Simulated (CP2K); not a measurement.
## Core excitations of 3-methylfuran

Wanted: line positions and strengths at the C K edge of 3-methylfuran.

Calculated with CP2K 2026.2; linear-response TDDFT with core-valence separation, all-electron GAPW.

## 1. The starting structure

Bond lengths: C1–C2 1.481 Å, C2–C3 1.423 Å, C3–C4 1.375 Å, C4–O5 1.357 Å, C2–C6 1.380 Å, O5–C6 1.357 Å, C1–H7 1.095 Å, C1–H8 1.095 Å, C1–H9 1.095 Å, C3–H10 1.081 Å, C4–H11 1.081 Å, C6–H12 1.081 Å. Angles: C1–C2–C3 127.5°, C1–C2–C6 127.1°, C3–C2–C6 105.4°, C2–C1–H7 110.9°, C2–C1–H8 110.3°, C2–C1–H9 111.1°, H7–C1–H8 108.4°, H7–C1–H9 107.9°, H8–C1–H9 108.2°, C2–C3–C4 106.5°, C2–C3–H10 127.6°, C4–C3–H10 125.9°, C3–C4–O5 110.4°, C3–C4–H11 134.0°.

## 2. Relaxing the start structure

The start structure is a rough guess, built from the bonding pattern.

File run.inp:

```
&GLOBAL
  PROJECT mol
  RUN_TYPE GEO_OPT
  PRINT_LEVEL LOW
  PREFERRED_DIAG_LIBRARY SCALAPACK
&END GLOBAL
&MOTION
  &GEO_OPT
    OPTIMIZER BFGS
    MAX_ITER 60
    MAX_FORCE 6.0E-4
    MAX_DR 6.0E-3
    RMS_DR 3.0E-3
  &END GEO_OPT
&END MOTION
&FORCE_EVAL
  &DFT
    BASIS_SET_FILE_NAME BASIS_MOLOPT_UZH
    POTENTIAL_FILE_NAME POTENTIAL_UZH
    CHARGE 0
    &MGRID
      CUTOFF 320
      REL_CUTOFF 40
    &END MGRID
    &SCF
      EPS_SCF 1.0E-6
      MAX_SCF 60
    &END SCF
    &XC
      &XC_FUNCTIONAL PBE
      &END XC_FUNCTIONAL
    &END XC
  &END DFT
  &SUBSYS
    &CELL
      ABC 13 13 13
      PERIODIC XYZ
    &END CELL
    &TOPOLOGY
      &CENTER_COORDINATES
      &END CENTER_COORDINATES
    &END TOPOLOGY
    &COORD
      C    -1.753300   -0.101100   -0.020600
      C    -0.280800    0.056900    0.000600
      C     0.701400   -0.972400   -0.004000
      C     1.924900   -0.345400    0.017500
      O     1.765600    1.001800    0.033200
      C     0.429600    1.239900    0.021700
      H    -2.233800    0.634000    0.633100
      H    -2.135700    0.038300   -1.036700
      H    -2.046900   -1.098600    0.322000
      H     0.537000   -2.040800   -0.020900
      H     2.947500   -0.695600    0.023400
      H     0.144400    2.282900    0.030700
    &END COORD
    &KIND C
      BASIS_SET TZV2P-MOLOPT-PBE-GTH-q4
      POTENTIAL GTH-PBE-q4
    &END KIND
    &KIND O
      BASIS_SET TZV2P-MOLOPT-PBE-GTH-q6
      POTENTIAL GTH-PBE-q6
    &END KIND
    &KIND H
      BASIS_SET TZV2P-MOLOPT-PBE-GTH-q1
      POTENTIAL GTH-PBE-q1
    &END KIND
  &END SUBSYS
&END FORCE_EVAL
```

Run with:

```console
$ OMP_NUM_THREADS=2 cp2k.psmp -i run.inp -o run.out
```

Numbers of over 12 decimals in the logs are rounded to 6 here.

What it wrote:

```text
 [... set-up and first SCF ...]
    18 DIIS/Diag.  0.39E-06    1.5     0.00000055       -48.0008272553 -1.03E-12
  *** SCF run converged in    18 steps ***
  Electronic density on regular grids:        -32.0000000196       -0.0000000196
  Core density on regular grids:               31.9999999978       -0.0000000022
  Total charge density on r-space grids:       -0.0000000218
  Total charge density g-space grids:          -0.0000000218
  Overlap energy of the core charge distribution:               2.90193e-06
[...]
Total charge density on r-space grids:        0.0000000552
  Total charge density g-space grids:           0.0000000552
  Overlap energy of the core charge distribution:               2.85818e-06
  Self energy of the core charge distribution:               -116.638070
  Core Hamiltonian energy:                                     35.671757
  Hartree energy:                                              47.296414
  Exchange-correlation energy:                                -14.333477
  Total energy:                                               -48.003373
 ENERGY| Total FORCE_EVAL ( QS ) energy [hartree]            -48.003373
```

Run time: 12 min. Hardware: 2 threads of Arm Neoverse V1, shared host; peak memory 1.2 GiB.

The optimisation converged. Bond lengths (Å): C1–C2 1.498, C2–C3 1.440, C2–C6 1.368, C3–C4 1.364, C4–O5 1.374, O5–C6 1.379, C–H 1.083 to 1.100.

## 3. C K edge, PBEh(45%), aug-cc-pVDZ

One atom of each bonding pattern is excited: C1 (bonded to C and 3 H), C2 (bonded to 3 C), C3 (bonded to 2 C and H), C4 (bonded to C, O and H) and C6 (bonded to C, O and H).

File run.inp:

```
&GLOBAL
  PROJECT mol
  RUN_TYPE ENERGY
  PRINT_LEVEL LOW
  PREFERRED_DIAG_LIBRARY SCALAPACK
&END GLOBAL
&FORCE_EVAL
  &DFT
    BASIS_SET_FILE_NAME EMSL_BASIS_SETS
    POTENTIAL_FILE_NAME POTENTIAL
    AUTO_BASIS RI_XAS MEDIUM
    CHARGE 0
    &MGRID
      CUTOFF 300
      REL_CUTOFF 50
      NGRIDS 5
    &END MGRID
    &QS
      METHOD GAPW
    &END QS
    &POISSON
      PERIODIC NONE
      PSOLVER WAVELET
    &END POISSON
    &SCF
      SCF_GUESS ATOMIC
      EPS_SCF 1.0E-07
      MAX_SCF 60
    &END SCF
    &XC
      &XC_FUNCTIONAL
        &HYB_GGA_XC_PBEH
          _BETA 0.45
        &END HYB_GGA_XC_PBEH
      &END XC_FUNCTIONAL
      &HF
        FRACTION 0.45
        &MEMORY
          MAX_MEMORY 4800
        &END MEMORY
      &END HF
    &END XC
    &XAS_TDP
      &DONOR_STATES
        DEFINE_EXCITED BY_INDEX
        ATOM_LIST 1 2 3 4 6
        STATE_TYPES 1s 1s 1s 1s 1s
        N_SEARCH 6
        LOCALIZE
      &END DONOR_STATES
      TAMM_DANCOFF T
      N_EXCITED 30
      GRID C 150 200
      &KERNEL
        RI_REGION 3
        &XC_FUNCTIONAL
          &HYB_GGA_XC_PBEH
            _BETA 0.45
          &END HYB_GGA_XC_PBEH
        &END XC_FUNCTIONAL
        &EXACT_EXCHANGE
          FRACTION 0.45
        &END EXACT_EXCHANGE
      &END KERNEL
    &END XAS_TDP
    &LOCALIZE
    &END LOCALIZE
  &END DFT
  &SUBSYS
    &CELL
      ABC 14 14 14
      PERIODIC NONE
    &END CELL
    &TOPOLOGY
      &CENTER_COORDINATES
      &END CENTER_COORDINATES
    &END TOPOLOGY
    &COORD
      C    -1.763294   -0.066296    0.018891
      C    -0.272334    0.074223    0.016330
      C     0.701875   -0.972958   -0.152279
      C     1.931133   -0.384776   -0.086883
      O     1.805292    0.968819    0.111010
      C     0.451904    1.224375    0.171509
      H    -2.253647    0.904032    0.167634
      H    -2.127778   -0.484009   -0.930997
      H    -2.101199   -0.740327    0.819754
      H     0.504052   -2.029402   -0.302513
      H     2.946634   -0.754937   -0.158240
      H     0.177361    2.261256    0.325784
    &END COORD
    &KIND C
      BASIS_SET aug-cc-pVDZ
      POTENTIAL ALL
    &END KIND
    &KIND O
      BASIS_SET aug-cc-pVDZ
      POTENTIAL ALL
    &END KIND
    &KIND H
      BASIS_SET aug-cc-pVDZ
      POTENTIAL ALL
    &END KIND
  &END SUBSYS
&END FORCE_EVAL
```

What it wrote:

```text
[banner, memory and clock lines left out]
 [... set-up lines ...]
 [... banner ...]
 TOTAL NUMBERS AND MAXIMUM NUMBERS
  Total number of            - Atomic kinds:                                   3
                             - Atoms:                                         12
                             - Shell sets:                                    78
                             - Shells:                                        84
                             - Primitive Cartesian functions:                144
                             - Cartesian basis functions:                    204
                             - Spherical basis functions:                    192
  Maximum angular momentum of the orbital basis functions:                     2
 SCF PARAMETERS         Density guess:                                    ATOMIC
                        max_scf:                                              60
                        max_scf_history:                                       0
                        max_diis:                                              4
                        eps_scf:                                        1.00E-07
                        eps_scf_history:                                0.00E+00
                        eps_diis:                                       1.00E-01
                        eps_eigval:                                     1.00E-05
                        level_shift [a.u.]:                             0.000000
                        Mixing method:                           DIRECT_P_MIXING
                        No outer SCF
 Extrapolation method: initial_guess
 Number of electrons:                                                         44
 Number of occupied orbitals:                                                 22
 Number of molecular orbitals:                                                22
 Number of orbital functions:                                                192
 Number of independent orbital functions:                                    192
 SCF WAVEFUNCTION OPTIMIZATION
  Step     Update method      Time    Convergence         Total energy    Change
     1 P_Mix/Diag. 0.40E+00   17.7     1.43552150      -270.9056042860 -2.71E+02
     2 P_Mix/Diag. 0.40E+00    4.2     0.56608269      -269.9487616825  9.57E-01
     3 P_Mix/Diag. 0.40E+00    4.2     0.33842137      -269.5160204200  4.33E-01
     4 P_Mix/Diag. 0.40E+00    4.1     0.20312866      -269.3103645029  2.06E-01
     5 P_Mix/Diag. 0.40E+00    4.1     0.12162086      -269.2070440589  1.03E-01
     6 P_Mix/Diag. 0.40E+00    4.1     0.07262081      -269.1524915473  5.46E-02
     7 DIIS/Diag.  0.27E-02    4.1     0.07334021      -269.1225233611  3.00E-02
     8 DIIS/Diag.  0.44E-03    4.1     0.00119498      -269.0817020019  4.08E-02
     9 DIIS/Diag.  0.25E-03    4.1     0.00136837      -269.0817023504 -3.49E-07
    10 DIIS/Diag.  0.27E-03    4.1     0.00060814      -269.0817025266 -1.76E-07
    11 DIIS/Diag.  0.40E-04    4.2     0.00005893      -269.0817025927 -6.61E-08
    12 DIIS/Diag.  0.87E-05    4.1     0.00000788      -269.0817025942 -1.58E-09
    13 DIIS/Diag.  0.32E-05    4.1     0.00000423      -269.0817025943 -7.03E-11
    14 DIIS/Diag.  0.94E-06    4.1     0.00000088      -269.0817025943 -1.56E-11
    15 DIIS/Diag.  0.64E-06    4.1     0.00000057      -269.0817025943 -9.09E-13
    16 DIIS/Diag.  0.12E-06    4.0     0.00000007      -269.0817025943 -7.96E-13
  *** SCF run converged in    16 steps ***
  Electronic density on regular grids:        -32.8153094997       11.1846905003
  Core density on regular grids:               44.0000000000       -0.0000000000
  Hard and soft densities (Lebedev):         -245.4004612528     -234.2157702997
  Total Rho_soft + Rho1_hard - Rho1_soft      -44.0000004527
  Total charge density (r-space):              -0.0000004527
  Total Rho_soft + Rho0_soft (g-space):        -0.0000005257
  Overlap energy of the core charge distribution:               1.04288e-05
  Self energy of the core charge distribution:               -226.936697
  Core Hamiltonian energy:                                    -40.302904
  Hartree energy:                                              84.031029
  Exchange-correlation energy:                                 -8.772485
  Hartree-Fock Exchange energy:                               -16.303910
  GAPW| Exc from hard and soft atomic rho1:                   -12.555685
  GAPW| local Eh = 1 center integrals:                        -48.241061
  Total energy:                                              -269.081703
  !===========================================================================!
  !                              XAS TDP                                      !
  !    Starting TDDFPT driven X-rays absorption spectroscopy calculations     !
  !===========================================================================!
  # Create and initialize the XAS_TDP environment
 LOCALIZE| The spread relative to a set of orbitals is computed
 LOCALIZE| Orbitals to be localized: Those with index between          1 and        6
 LOCALIZE| Spread defined by the Berry phase operator
 LOCALIZE| Optimal unitary transformation generated by Jacobi algorithm
  XAS_TDP| Reference calculation: Restricted Closed-Shell Kohn-Sham
  XAS_TDP| Tamm-Dancoff Approximation (TDA): On
[...]
[... set-up lines ...]
  XAS_TDP| Exact Exchange Kernel: Yes
  EXACT_EXCHANGE| Scale: 0.450
  EXACT_EXCHANGE| Potential : Coulomb
  EXACT_EXCHANGE| EPS_SCREENING: 1.0E-08
  XAS_TDP| Overlap matrix occupation:  1.00
  # Localizing core orbitals for better identification
    Spread Functional     sum_in -w_i ln(|z_in|^2)    sum_in w_i(1-|z_in|^2)
                          sum_in w_i(1-|z_in|^2)/n
    Initial Spread (Berry) :                 0.5716641110        0.5711303238
                                             0.0951883873
    Localization by iterative Jacobi rotation
    Localization  for spin   1 converged in      2 iterations
    Spread Functional     sum_in -w_i ln(|z_in|^2)    sum_in w_i(1-|z_in|^2)
                          sum_in w_i(1-|z_in|^2)/n
    Total Spread (Berry) :                   0.5457020169        0.5452199052
                                             0.0908699842
  # Diagonalize localized MOs wrt the KS matrix in the subspace of each excited
    atom for better donor state identification.
  # Assign the relevant subset of the    6  lowest energy MOs to excited atoms
                    Associated    Associated        Distance to   MO spread (Ang^2)
  Spin  MO index    atom index     atom kind    MO center (Ang)   -w_i ln(|z_ij|^2)
     1         2             4             C          1.292E-04           2.756E-02
     1         3             6             C          1.284E-04           2.756E-02
     1         4             2             C          2.406E-05           2.757E-02
     1         5             1             C          1.340E-05           2.757E-02
     1         6             3             C          1.976E-05           2.757E-02
  # Integrating the xc kernel on the atomic grids ...
      Excited atom, natoms in RI_REGION:
                 1                    7
                 2                   11
                 3                   10
                 4                    7
                 6                    8
  # Computing the RI 3-center Coulomb integrals ...
  # Computing the RI 3-center Exchange integrals for batch    1(/   3) of 2 atoms of kind: C
  # Start of calculations for donor state of type 1s for atom   3 of kind C
    The following localized MO(s) have been associated with the donor state(s)
    based on the overlap with the components of a minimal STO basis:
                                             Spin   MO index     overlap(sum)
                                                1          6          0.97660
    The next best overlap for spin 1 is 0.00000 for MO with index    1
    Mulliken population analysis retricted to the associated MO(s) yields:
                                                  Spin  MO index     charge
                                                     1         6      0.975
    Calculations done:
    First singlet XAS excitation energy (eV):                281.956922
  # Start of calculations for donor state of type 1s for atom   4 of kind C
    The following localized MO(s) have been associated with the donor state(s)
    based on the overlap with the components of a minimal STO basis:
                                             Spin   MO index     overlap(sum)
                                                1          2          0.98597
    The next best overlap for spin 1 is 0.00000 for MO with index    1
    Mulliken population analysis retricted to the associated MO(s) yields:
                                                  Spin  MO index     charge
                                                     1         2      0.985
    Calculations done:
    First singlet XAS excitation energy (eV):                282.715067
  # Computing the RI 3-center Exchange integrals for batch    2(/   3) of 1 atoms of kind: C
  # Start of calculations for donor state of type 1s for atom   6 of kind C
    The following localized MO(s) have been associated with the donor state(s)
    based on the overlap with the components of a minimal STO basis:
                                             Spin   MO index     overlap(sum)
                                                1          3          0.98203
    The next best overlap for spin 1 is 0.00000 for MO with index    1
    Mulliken population analysis retricted to the associated MO(s) yields:
                                                  Spin  MO index     charge
                                                     1         3      0.981
    Calculations done:
    First singlet XAS excitation energy (eV):                282.806950
  # Computing the RI 3-center Exchange integrals for batch    3(/   3) of 2 atoms of kind: C
  # Start of calculations for donor state of type 1s for atom   1 of kind C
    The following localized MO(s) have been associated with the donor state(s)
    based on the overlap with the components of a minimal STO basis:
                                             Spin   MO index     overlap(sum)
                                                1          5          0.98910
    The next best overlap for spin 1 is 0.00000 for MO with index    1
    Mulliken population analysis retricted to the associated MO(s) yields:
                                                  Spin  MO index     charge
                                                     1         5      0.989
    Calculations done:
    First singlet XAS excitation energy (eV):                283.890445
  # Start of calculations for donor state of type 1s for atom   2 of kind C
    The following localized MO(s) have been associated with the donor state(s)
    based on the overlap with the components of a minimal STO basis:
                                             Spin   MO index     overlap(sum)
                                                1          4          0.98371
    The next best overlap for spin 1 is 0.00000 for MO with index    1
    Mulliken population analysis retricted to the associated MO(s) yields:
                                                  Spin  MO index     charge
                                                     1         4      0.983
    Calculations done:
    First singlet XAS excitation energy (eV):                282.269790
  !===========================================================================!
  !     End of TDDFPT driven X-rays absorption spectroscopy calculations      !
  !===========================================================================!
 ENERGY| Total FORCE_EVAL ( QS ) energy [hartree]           -269.081703
```

Wall time 1.8 min (2 threads); peak memory 2.3 GiB; 3 min of CPU time.

192 basis functions. The leading line of an atom is its first one with 35 % of the strongest within 2.5 eV of its lowest line over the strength cut. The first lines with a strength over 0.0015, states within 0.01 eV together:

| atom | energy (eV) | states | strength, one atom |
| --- | --- | --- | --- |
| C1 (bonded to C and 3 H) | 283.89 | 1 | 0.0045 |
|  | 284.29 | 1 | 0.0072 |
|  | 284.62 | 1 | 0.0211 |
|  | 284.67 | 1 | 0.0120 |
|  | 285.57 | 1 | 0.0041 |
|  | 286.40 | 1 | 0.0062 |
|  | 286.69 | 1 | 0.0045 |
| C2 (bonded to 3 C) | 282.27 | 1 | 0.0500 |
|  | 284.42 | 1 | 0.0061 |
|  | 285.26 | 1 | 0.0016 |
|  | 285.87 | 1 | 0.0017 |
|  | 285.94 | 1 | 0.0019 |
|  | 286.25 | 1 | 0.0017 |
|  | 286.73 | 1 | 0.0022 |
| C3 (bonded to 2 C and H) | 281.96 | 1 | 0.0448 |
|  | 284.11 | 1 | 0.0093 |
|  | 284.39 | 1 | 0.0061 |
|  | 284.89 | 1 | 0.0016 |
|  | 285.11 | 1 | 0.0026 |
|  | 285.41 | 1 | 0.0048 |
|  | 285.90 | 1 | 0.0024 |
| C4 (bonded to C, O and H) | 282.71 | 1 | 0.0538 |
|  | 285.52 | 1 | 0.0139 |
|  | 286.34 | 1 | 0.0045 |
|  | 286.38 | 1 | 0.0128 |
|  | 286.51 | 1 | 0.0025 |
|  | 286.74 | 1 | 0.0027 |
|  | 287.07 | 1 | 0.0021 |
| C6 (bonded to C, O and H) | 282.81 | 1 | 0.0509 |
|  | 285.41 | 1 | 0.0123 |
|  | 286.00 | 1 | 0.0132 |
|  | 286.21 | 1 | 0.0045 |
|  | 286.28 | 1 | 0.0015 |
|  | 286.64 | 1 | 0.0066 |
|  | 286.73 | 1 | 0.0056 |

On this uncorrected scale the thresholds (GW2X ionisation energy less its shift, from the run below) lie at C1 285.9, C2 286.1, C3 285.9, C4 287.3 and C6 287.1 eV; lines above them are discretised continuum.

Broadened with Gaussians of full width 0.5 eV, alike atoms added (oscillator strength per eV; rows of zeros left out):

| E (eV) | sum | C1 | C2 | C3 |
| --- | --- | --- | --- | --- |
| 281.50 | 0.009 | 0.000 | 0.000 | 0.008 |
| 281.75 | 0.057 | 0.000 | 0.005 | 0.052 |
| 282.00 | 0.124 | 0.000 | 0.042 | 0.082 |
| 282.25 | 0.138 | 0.000 | 0.093 | 0.033 |
| 282.50 | 0.150 | 0.000 | 0.052 | 0.003 |
| 282.75 | 0.199 | 0.000 | 0.007 | 0.000 |
| 283.00 | 0.105 | 0.000 | 0.000 | 0.000 |
| 283.25 | 0.015 | 0.000 | 0.000 | 0.000 |
| 283.50 | 0.002 | 0.002 | 0.000 | 0.000 |
| 283.75 | 0.012 | 0.007 | 0.000 | 0.004 |
| 284.00 | 0.032 | 0.013 | 0.002 | 0.017 |
| 284.25 | 0.059 | 0.027 | 0.008 | 0.023 |
| 284.50 | 0.083 | 0.058 | 0.011 | 0.014 |
| 284.75 | 0.066 | 0.055 | 0.004 | 0.007 |
| 285.00 | 0.031 | 0.016 | 0.002 | 0.009 |
| 285.25 | 0.050 | 0.004 | 0.004 | 0.012 |
| 285.50 | 0.074 | 0.008 | 0.005 | 0.013 |
| 285.75 | 0.058 | 0.007 | 0.008 | 0.008 |
| 286.00 | 0.060 | 0.005 | 0.009 | 0.005 |
| 286.25 | 0.079 | 0.011 | 0.006 | 0.005 |
| 286.50 | 0.093 | 0.020 | 0.005 | 0.011 |
| 286.75 | 0.094 | 0.028 | 0.009 | 0.016 |
| 287.00 | 0.093 | 0.039 | 0.017 | 0.010 |
| 287.25 | 0.108 | 0.055 | 0.018 | 0.005 |
| 287.50 | 0.115 | 0.061 | 0.011 | 0.010 |
| 287.75 | 0.110 | 0.027 | 0.022 | 0.020 |
| 288.00 | 0.107 | 0.008 | 0.035 | 0.019 |
| 288.25 | 0.095 | 0.017 | 0.023 | 0.026 |
| 288.50 | 0.120 | 0.036 | 0.011 | 0.039 |
| 288.75 | 0.113 | 0.034 | 0.015 | 0.021 |
| 289.00 | 0.069 | 0.013 | 0.019 | 0.004 |
| 289.25 | 0.046 | 0.004 | 0.018 | 0.002 |
| 289.50 | 0.029 | 0.003 | 0.010 | 0.003 |
| 289.75 | 0.018 | 0.003 | 0.003 | 0.003 |
| 290.00 | 0.017 | 0.001 | 0.002 | 0.003 |
| 290.25 | 0.030 | 0.002 | 0.011 | 0.005 |

[end of part 1 of 2]

[Banner, clock and machine lines of the logs are left out without a mark of their own.]

[Logs are printed without paths, hosts, clocks, repeated set-up lines and the standing remarks that a program may print on its own settings, such as how far it seeks lower states.]

[Hosts, paths, dates, database ids (printed as entryN), source tags and the programs' standing remarks are cut or masked in the printed files.]
